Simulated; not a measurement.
# Converging the field response of a MgSe (001) film, part 2 of 3

Aim: a convergence study of the equivalent conductor thickness of a MgSe (001) film, with the cost of each setting.

Plane-wave DFT, PBE, built-in PAW (the session's first sound run).

So far, equivalent conductor thickness p/(ε₀AE) (Å): step 2 (single point, setting first choice) 12.3; step 6 (run, box 28.9 Å (run 3)) 13.4; step 7 (run, box 28.9 Å (run 4)) 12.7; step 8 (run, box 28.9 Å (run 5)) 12.3; step 9 (single point, box 28.9 Å (run 2)) 12.3.

### Step 10. Single point, box 20.9 Å

The cell differs from the one that the last finished run ended in (c 28.920 → 20.920 Å).

input.yaml

```yaml
crystal:
  lattice:
    - [3.86080303, 0.0, 0.0]
    - [0.0, 3.86080303, 0.0]
    - [0.0, 0.0, 20.92]
  atoms:
    - { symbol: Mg, position: [0.5, 0.5, 0.2390057361] }
    - { symbol: Se, position: [0.0, 0.0, 0.2390057361] }
    - { symbol: Mg, position: [0.0, 0.0, 0.3695028681] }
    - { symbol: Se, position: [0.5, 0.5, 0.3695028681] }
    - { symbol: Mg, position: [0.5, 0.5, 0.5] }
    - { symbol: Se, position: [0.0, 0.0, 0.5] }
    - { symbol: Mg, position: [0.0, 0.0, 0.6304971319] }
    - { symbol: Se, position: [0.5, 0.5, 0.6304971319] }
    - { symbol: Mg, position: [0.5, 0.5, 0.7609942639] }
    - { symbol: Se, position: [0.0, 0.0, 0.7609942639] }
kpoints:
  mp_grid: { grid: [8, 8, 1] }
hamiltonian:
  xc: pbe
scf:
  occupations: { method: fixed }
  convergence: { dr2_threshold: 1.0e-10 }
efield:
  axis: 3
  dipole_correction: true
  ramp_position: 0.97
  ramp_width: 0.06
  amplitude: 0.1
output:
  write_potential: true
  write_density: true
  volumetric_format: npy
```

Launch:

```
dft run input.yaml --threads 4 --pin off --max-ram 6144MiB --backend cpu --events-out ev --progress --plain --runs-dir out
```

Numbers of over 12 decimals in the logs are rounded to 6 here.

Log:

```text
[...]
Crystal: 10 atoms, lattice volume = 311.829 Å³
Basis set: ecut = 420 eV, 6133 PW (Γ)
Bands: 78, of which v1, the nominal top of the filled ones, is band 65 counted from 1 (64 counted from 0)
Symmetry: 8 space group operations
k-points: 15 of 64
[...]
k-point 0: bands = [... 61 lower, 2.9753, 2.9753, 3.3744, 3.3744, 5.3854, 5.7822, 5.9187, 6.7532, ... 9 higher]
  k-point 1: bands = [... 61 lower, 2.9542, 3.0057, 3.2520, 3.3758, 5.9539, 6.1894, 6.3019, 7.0696, ... 9 higher]
  k-point 2: bands = [... 61 lower, 2.9593, 3.0211, 3.0653, 3.3470, 6.5462, 6.7407, 6.9069, 7.6000, ... 9 higher]
  k-point 14: bands = [... 61 lower, 1.5035, 1.5035, 2.0436, 2.2640, 4.9778, 5.3800, 6.0776, 6.8379, ... 9 higher]
[key lines of the parts left out:]
SCF converged after 13 iterations
Free energy (F): -36976.095997 eV
Fermi energy:    3.375796 eV
Dipole field:    D = 0.058756 V/Å  (p = 0.101254 e·Å, saw-weighted, corrected)
```

Elapsed: 6.5 s, on 4 threads of Intel Xeon Platinum 8559C (Emerald Rapids), shared host; peak memory 1.1 GiB; 25 s of CPU time.

The dipole corresponds to a conductor 12.292 Å thick, -0.16 % from the first choice, at 0.62 times its CPU time.

### Step 11. Run, box 24.9 Å

The cell differs from the one that the last finished run ended in (c 20.920 → 24.920 Å).

input.yaml, the sections that differ from step 10:

```yaml
crystal:
  lattice:
    - [3.86080303, 0.0, 0.0]
    - [0.0, 3.86080303, 0.0]
    - [0.0, 0.0, 24.92]
  atoms:
    - { symbol: Mg, position: [0.5, 0.5, 0.2808988764] }
    - { symbol: Se, position: [0.0, 0.0, 0.2808988764] }
    - { symbol: Mg, position: [0.0, 0.0, 0.3904494382] }
    - { symbol: Se, position: [0.5, 0.5, 0.3904494382] }
    - { symbol: Mg, position: [0.5, 0.5, 0.5] }
    - { symbol: Se, position: [0.0, 0.0, 0.5] }
    - { symbol: Mg, position: [0.0, 0.0, 0.6095505618] }
    - { symbol: Se, position: [0.5, 0.5, 0.6095505618] }
    - { symbol: Mg, position: [0.5, 0.5, 0.7191011236] }
    - { symbol: Se, position: [0.0, 0.0, 0.7191011236] }
# kpoints, hamiltonian, scf, efield, output: as in step 10
```

Log:

```text
[...]
Crystal: 10 atoms, lattice volume = 371.453 Å³
Basis set: ecut = 420 eV, 7347 PW (Γ)
Bands: 78, of which v1, the nominal top of the filled ones, is band 65 counted from 1 (64 counted from 0)
Symmetry: 8 space group operations
k-points: 15 of 64
[...]
k-point 0: bands = [... 61 lower, 1.6811, 1.6811, 2.0801, 2.0801, 4.0958, 4.4944, 4.6174, 5.4139, ... 9 higher]
  k-point 1: bands = [... 61 lower, 1.6602, 1.7114, 1.9575, 2.0814, 4.6635, 4.8837, 5.0233, 5.7256, ... 9 higher]
  k-point 2: bands = [... 61 lower, 1.6650, 1.7269, 1.7710, 2.0526, 5.2496, 5.4376, 5.6372, 6.2667, ... 9 higher]
  k-point 14: bands = [... 61 lower, 0.2091, 0.2091, 0.7496, 0.9698, 3.6837, 4.0856, 4.7833, 5.5439, ... 9 higher]
[key lines of the parts left out:]
SCF converged after 13 iterations
Free energy (F): -36976.096014 eV
Fermi energy:    2.081423 eV
Dipole field:    D = 0.049403 V/Å  (p = 0.101412 e·Å, saw-weighted, corrected)
```

Run time: 8.4 s. Hardware: 4 threads; peak memory 1.2 GiB; 32 s of CPU time.

The dipole corresponds to a conductor 12.311 Å thick, -0.01 % from the first choice, at 0.80 times its CPU time.

### Step 12. Single point, box 36.9 Å

The cell differs from the one that the last finished run ended in (c 24.920 → 36.920 Å).

input.yaml, the sections that differ from step 11:

```yaml
crystal:
  lattice:
    - [3.86080303, 0.0, 0.0]
    - [0.0, 3.86080303, 0.0]
    - [0.0, 0.0, 36.92]
  atoms:
    - { symbol: Mg, position: [0.5, 0.5, 0.3521126761] }
    - { symbol: Se, position: [0.0, 0.0, 0.3521126761] }
    - { symbol: Mg, position: [0.0, 0.0, 0.426056338] }
    - { symbol: Se, position: [0.5, 0.5, 0.426056338] }
    - { symbol: Mg, position: [0.5, 0.5, 0.5] }
    - { symbol: Se, position: [0.0, 0.0, 0.5] }
    - { symbol: Mg, position: [0.0, 0.0, 0.573943662] }
    - { symbol: Se, position: [0.5, 0.5, 0.573943662] }
    - { symbol: Mg, position: [0.5, 0.5, 0.6478873239] }
    - { symbol: Se, position: [0.0, 0.0, 0.6478873239] }
# kpoints, hamiltonian, scf, efield, output: as in step 11
```

Log:

```text
[...]
Crystal: 10 atoms, lattice volume = 550.322 Å³
Basis set: ecut = 420 eV, 10819 PW (Γ)
Bands: 78, of which v1, the nominal top of the filled ones, is band 65 counted from 1 (64 counted from 0)
Symmetry: 8 space group operations
k-points: 15 of 64
[...]
k-point 0: bands = [... 61 lower, -0.5190, -0.5190, -0.1200, -0.1200, 1.8958, 2.2947, 2.4168, 3.2066, ... 9 higher]
  k-point 1: bands = [... 61 lower, -0.5399, -0.4887, -0.2426, -0.1187, 2.4635, 2.6825, 2.8244, 3.5156, ... 9 higher]
  k-point 2: bands = [... 61 lower, -0.5351, -0.4732, -0.4291, -0.1475, 3.0488, 3.2370, 3.4390, 4.0578, ... 9 higher]
  k-point 14: bands = [... 61 lower, -1.9909, -1.9909, -1.4505, -1.2302, 1.4836, 1.8855, 2.5833, 3.3438, ... 9 higher]
[key lines of the parts left out:]
SCF converged after 12 iterations
Free energy (F): -36976.095997 eV
Fermi energy:    -0.118673 eV
Dipole field:    D = 0.033347 V/Å  (p = 0.101417 e·Å, saw-weighted, corrected)
```

Run time: 12 s. Hardware: 4 threads; peak memory 1.6 GiB; 48 s of CPU time.

The dipole corresponds to a conductor 12.312 Å thick, -0.00 % from the first choice, at 1.2 times its CPU time.

### Step 13. Run, box 28.9 Å (run 6)

input.yaml, the sections that differ from step 12:

```yaml
crystal:
  lattice:
    - [3.86080303, 0.0, 0.0]
    - [0.0, 3.86080303, 0.0]
    - [0.0, 0.0, 28.92]
  atoms:
    - { symbol: Mg, position: [0.5, 0.5, 0.3112033195] }
    - { symbol: Se, position: [0.0, 0.0, 0.3112033195] }
    - { symbol: Mg, position: [0.0, 0.0, 0.4056016598] }
    - { symbol: Se, position: [0.5, 0.5, 0.4056016598] }
    - { symbol: Mg, position: [0.5, 0.5, 0.5] }
    - { symbol: Se, position: [0.0, 0.0, 0.5] }
    - { symbol: Mg, position: [0.0, 0.0, 0.5943983402] }
    - { symbol: Se, position: [0.5, 0.5, 0.5943983402] }
    - { symbol: Mg, position: [0.5, 0.5, 0.6887966805] }
    - { symbol: Se, position: [0.0, 0.0, 0.6887966805] }
efield:
  axis: 3
  dipole_correction: true
  ramp_position: 0.97
  ramp_width: 0.06
  amplitude: 0.005
# kpoints, hamiltonian, scf, output: as in step 12
```

Log:

```text
[...]
Crystal: 10 atoms, lattice volume = 431.076 Å³
Basis set: ecut = 420 eV, 8497 PW (Γ)
Bands: 78, of which v1, the nominal top of the filled ones, is band 65 counted from 1 (64 counted from 0)
Symmetry: 8 space group operations
k-points: 15 of 64
[...]
k-point 0: bands = [... 61 lower, 0.7462, 0.7462, 1.1398, 1.1398, 3.1716, 3.5731, 3.6628, 4.4824, ... 9 higher]
  k-point 1: bands = [... 61 lower, 0.7230, 0.7767, 1.0188, 1.1408, 3.7529, 3.9594, 4.0613, 4.7932, ... 9 higher]
  k-point 2: bands = [... 61 lower, 0.7532, 0.7634, 0.8370, 1.1102, 4.4112, 4.4220, 4.6963, 5.3344, ... 9 higher]
  k-point 14: bands = [... 61 lower, -0.7294, -0.7294, -0.1592, 0.0064, 2.7616, 3.1376, 3.8492, 4.6076, ... 9 higher]
[key lines of the parts left out:]
SCF converged after 13 iterations
Free energy (F): -36976.090799 eV
Fermi energy:    1.140775 eV
Dipole field:    D = 0.002129 V/Å  (p = 0.005071 e·Å, saw-weighted, corrected)
```

Run time: 9.7 s. Hardware: 4 threads; peak memory 1.4 GiB.

The dipole corresponds to a conductor 12.312 Å thick, -0.00 % from the first choice, at 0.94 times its CPU time.

### Step 14. Single point, box 28.9 Å (run 3)

Edit input.yaml of step 13 so:

```diff
@@ -28,3 +28,3 @@
   ramp_width: 0.06
-  amplitude: 0.005
+  amplitude: 0.03
 output:
```

Log:

```text
[...]
Crystal: 10 atoms, lattice volume = 431.076 Å³
Basis set: ecut = 420 eV, 8497 PW (Γ)
Bands: 78, of which v1, the nominal top of the filled ones, is band 65 counted from 1 (64 counted from 0)
Symmetry: 8 space group operations
k-points: 15 of 64
[...]
k-point 0: bands = [... 61 lower, 0.7461, 0.7461, 1.1402, 1.1402, 3.1705, 3.5716, 3.6646, 4.4815, ... 9 higher]
  k-point 1: bands = [... 61 lower, 0.7231, 0.7766, 1.0190, 1.1412, 3.7506, 3.9580, 4.0640, 4.7922, ... 9 higher]
  k-point 2: bands = [... 61 lower, 0.7481, 0.7688, 0.8368, 1.1108, 4.3870, 4.4446, 4.6968, 5.3335, ... 9 higher]
  k-point 14: bands = [... 61 lower, -0.7292, -0.7292, -0.1619, 0.0091, 2.7603, 3.1387, 3.8490, 4.6076, ... 9 higher]
[key lines of the parts left out:]
SCF converged after 13 iterations
Free energy (F): -36976.091242 eV
Fermi energy:    1.141180 eV
Dipole field:    D = 0.012771 V/Å  (p = 0.030424 e·Å, saw-weighted, corrected)
```

Elapsed: 9.6 s, on 4 threads; peak memory 1.4 GiB.

The dipole corresponds to a conductor 12.311 Å thick, -0.01 % from the first choice, at 0.92 times its CPU time.

### Step 15. Single point, box 28.9 Å (run 4)

Edit input.yaml of step 14 so:

```diff
@@ -28,3 +28,3 @@
   ramp_width: 0.06
-  amplitude: 0.03
+  amplitude: 0.3
 output:
```

Log:

```text
[...]
Crystal: 10 atoms, lattice volume = 431.076 Å³
Basis set: ecut = 420 eV, 8497 PW (Γ)
Bands: 78, of which v1, the nominal top of the filled ones, is band 65 counted from 1 (64 counted from 0)
Symmetry: 8 space group operations
k-points: 15 of 64
[...]
k-point 0: bands = [... 61 lower, 0.7364, 0.7364, 1.1756, 1.1756, 3.0718, 3.4914, 3.7639, 4.2748, ... 9 higher]
  k-point 1: bands = [... 61 lower, 0.7340, 0.7662, 1.0422, 1.1796, 3.5661, 3.8878, 4.2052, 4.5442, ... 9 higher]
  k-point 2: bands = [... 61 lower, 0.6825, 0.8239, 0.8627, 1.1616, 4.0624, 4.5493, 4.7821, 5.0946, ... 9 higher]
  k-point 14: bands = [... 61 lower, -0.7073, -0.7073, -0.3102, 0.1545, 2.6559, 3.2224, 3.8316, 4.6094, ... 9 higher]
[key lines of the parts left out:]
SCF converged after 13 iterations
Free energy (F): -36976.136436 eV
Fermi energy:    1.179626 eV
Dipole field:    D = 0.127791 V/Å  (p = 0.304434 e·Å, saw-weighted, corrected)
```

The job ended after 9.9 s (4 threads; peak memory 1.4 GiB).

The dipole corresponds to a conductor 12.319 Å thick, +0.06 % from the first choice, at 0.95 times its CPU time.

### Step 16. Single point, box 28.9 Å (run 5)

Edit input.yaml of step 15 so:

```diff
@@ -22,3 +22,3 @@
   occupations: { method: fixed }
-  convergence: { dr2_threshold: 1.0e-10 }
+  convergence: { dr2_threshold: 0.0001 }
 efield:
@@ -28,3 +28,3 @@
   ramp_width: 0.06
-  amplitude: 0.3
+  amplitude: 0.1
 output:
```

Log:

```text
[...]
Crystal: 10 atoms, lattice volume = 431.076 Å³
Basis set: ecut = 420 eV, 8497 PW (Γ)
Bands: 78, of which v1, the nominal top of the filled ones, is band 65 counted from 1 (64 counted from 0)
Symmetry: 8 space group operations
k-points: 15 of 64
[...]
k-point 0: bands = [... 61 lower, 0.7415, 0.7415, 1.1411, 1.1411, 3.1559, 3.5558, 3.6761, 4.4694, ... 9 higher]
  k-point 1: bands = [... 61 lower, 0.7213, 0.7718, 1.0184, 1.1424, 3.7238, 3.9426, 4.0843, 4.7792, ... 9 higher]
  k-point 2: bands = [... 61 lower, 0.7263, 0.7876, 0.8315, 1.1136, 4.3088, 4.4964, 4.6997, 5.3213, ... 9 higher]
  k-point 14: bands = [... 61 lower, -0.7297, -0.7297, -0.1901, 0.0295, 2.7437, 3.1446, 3.8446, 4.6043, ... 9 higher]
[key lines of the parts left out:]
SCF converged after 7 iterations
Free energy (F): -36976.095851 eV
Fermi energy:    1.142414 eV
Dipole field:    D = 0.042301 V/Å  (p = 0.100772 e·Å, saw-weighted, corrected)
```

Elapsed: 8.1 s, on 4 threads; peak memory 1.4 GiB.

The dipole corresponds to a conductor 12.233 Å thick, -0.64 % from the first choice, at 0.78 times its CPU time.

### Step 17. Run, box 28.9 Å (run 7)

Edit input.yaml of step 16 so:

```diff
@@ -22,3 +22,3 @@
   occupations: { method: fixed }
-  convergence: { dr2_threshold: 0.0001 }
+  convergence: { dr2_threshold: 1.0e-06 }
 efield:
```

Log:

```text
[...]
Crystal: 10 atoms, lattice volume = 431.076 Å³
Basis set: ecut = 420 eV, 8497 PW (Γ)
Bands: 78, of which v1, the nominal top of the filled ones, is band 65 counted from 1 (64 counted from 0)
Symmetry: 8 space group operations
k-points: 15 of 64
[...]
k-point 0: bands = [... 61 lower, 0.7448, 0.7448, 1.1439, 1.1439, 3.1596, 3.5586, 3.6805, 4.4715, ... 9 higher]
  k-point 1: bands = [... 61 lower, 0.7241, 0.7751, 1.0213, 1.1452, 3.7273, 3.9463, 4.0882, 4.7812, ... 9 higher]
  k-point 2: bands = [... 61 lower, 0.7289, 0.7907, 0.8347, 1.1164, 4.3125, 4.5008, 4.7029, 5.3233, ... 9 higher]
  k-point 14: bands = [... 61 lower, -0.7270, -0.7270, -0.1868, 0.0335, 2.7473, 3.1491, 3.8472, 4.6077, ... 9 higher]
[key lines of the parts left out:]
SCF converged after 9 iterations
Free energy (F): -36976.095857 eV
Fermi energy:    1.145238 eV
Dipole field:    D = 0.042589 V/Å  (p = 0.101458 e·Å, saw-weighted, corrected)
```

The job ended after 8.5 s (4 threads; peak memory 1.4 GiB; 33 s of CPU time).

The dipole corresponds to a conductor 12.317 Å thick, +0.04 % from the first choice, at 0.82 times its CPU time.

### Step 18. Single point, box 28.9 Å (run 6)

Edit input.yaml of step 17 so:

```diff
@@ -22,3 +22,3 @@
   occupations: { method: fixed }
-  convergence: { dr2_threshold: 1.0e-06 }
+  convergence: { dr2_threshold: 1.0e-08 }
 efield:
```

Log:

```text
[...]
Crystal: 10 atoms, lattice volume = 431.076 Å³
Basis set: ecut = 420 eV, 8497 PW (Γ)
Bands: 78, of which v1, the nominal top of the filled ones, is band 65 counted from 1 (64 counted from 0)
Symmetry: 8 space group operations
k-points: 15 of 64
[...]
k-point 0: bands = [... 61 lower, 0.7449, 0.7449, 1.1440, 1.1440, 3.1598, 3.5586, 3.6807, 4.4716, ... 9 higher]
  k-point 1: bands = [... 61 lower, 0.7242, 0.7753, 1.0214, 1.1453, 3.7275, 3.9465, 4.0883, 4.7813, ... 9 higher]
  k-point 2: bands = [... 61 lower, 0.7290, 0.7908, 0.8349, 1.1165, 4.3128, 4.5009, 4.7029, 5.3234, ... 9 higher]
  k-point 14: bands = [... 61 lower, -0.7269, -0.7269, -0.1867, 0.0335, 2.7475, 3.1493, 3.8472, 4.6078, ... 9 higher]
[key lines of the parts left out:]
SCF converged after 11 iterations
Free energy (F): -36976.095857 eV
Fermi energy:    1.145337 eV
Dipole field:    D = 0.042573 V/Å  (p = 0.101420 e·Å, saw-weighted, corrected)
```

Elapsed: 8.9 s, on 4 threads; peak memory 1.4 GiB; 34 s of CPU time.

The dipole corresponds to a conductor 12.312 Å thick, -0.00 % from the first choice, at 0.85 times its CPU time.

### Step 19. Run, box 28.9 Å (run 8)

This step: plane-wave DFT, LDA, built-in PAW.

Edit input.yaml of step 18 so:

```diff
@@ -19,6 +19,6 @@
 hamiltonian:
-  xc: pbe
+  xc: lda
 scf:
   occupations: { method: fixed }
-  convergence: { dr2_threshold: 1.0e-08 }
+  convergence: { dr2_threshold: 1.0e-10 }
 efield:
```

Log:

```text
[...]
Crystal: 10 atoms, lattice volume = 431.076 Å³
Basis set: ecut = 420 eV, 8497 PW (Γ)
Bands: 78, of which v1, the nominal top of the filled ones, is band 65 counted from 1 (64 counted from 0)
Symmetry: 8 space group operations
k-points: 15 of 64
[...]
k-point 0: bands = [... 61 lower, 0.4945, 0.4945, 0.8957, 0.8957, 2.7326, 3.1568, 3.2852, 4.1181, ... 9 higher]
  k-point 1: bands = [... 61 lower, 0.4660, 0.5259, 0.7717, 0.8981, 3.3341, 3.5655, 3.6989, 4.4378, ... 9 higher]
  k-point 2: bands = [... 61 lower, 0.4812, 0.5419, 0.5881, 0.8715, 3.9522, 4.1234, 4.3413, 4.9815, ... 9 higher]
  k-point 14: bands = [... 61 lower, -0.9835, -0.9835, -0.4462, -0.2190, 2.3511, 2.7653, 3.4591, 4.2261, ... 9 higher]
[key lines of the parts left out:]
SCF converged after 12 iterations
Free energy (F): -36436.138996 eV
Fermi energy:    0.898065 eV
Dipole field:    D = 0.042702 V/Å  (p = 0.101729 e·Å, saw-weighted, corrected)
```

It took 9 s on 4 threads; peak memory 1.4 GiB; 35 s of CPU time.

The dipole corresponds to a conductor 12.350 Å thick, +0.30 % from the first choice, at 0.86 times its CPU time.

[end of part 2 of 3]

[Logs are printed without paths, hosts, clocks, repeated set-up lines and the standing remarks that a program may print on its own settings, such as how far it seeks lower states.]

[Hosts, paths, dates, database ids (printed as entryN), source tags and the programs' standing remarks are cut or masked in the printed files.]

[Maps of the electrostatic potential energy from the program leave out the sawtooth potential of an applied field or a dipole correction, so their vacuum need not be flat; planar profiles and work functions include it.]
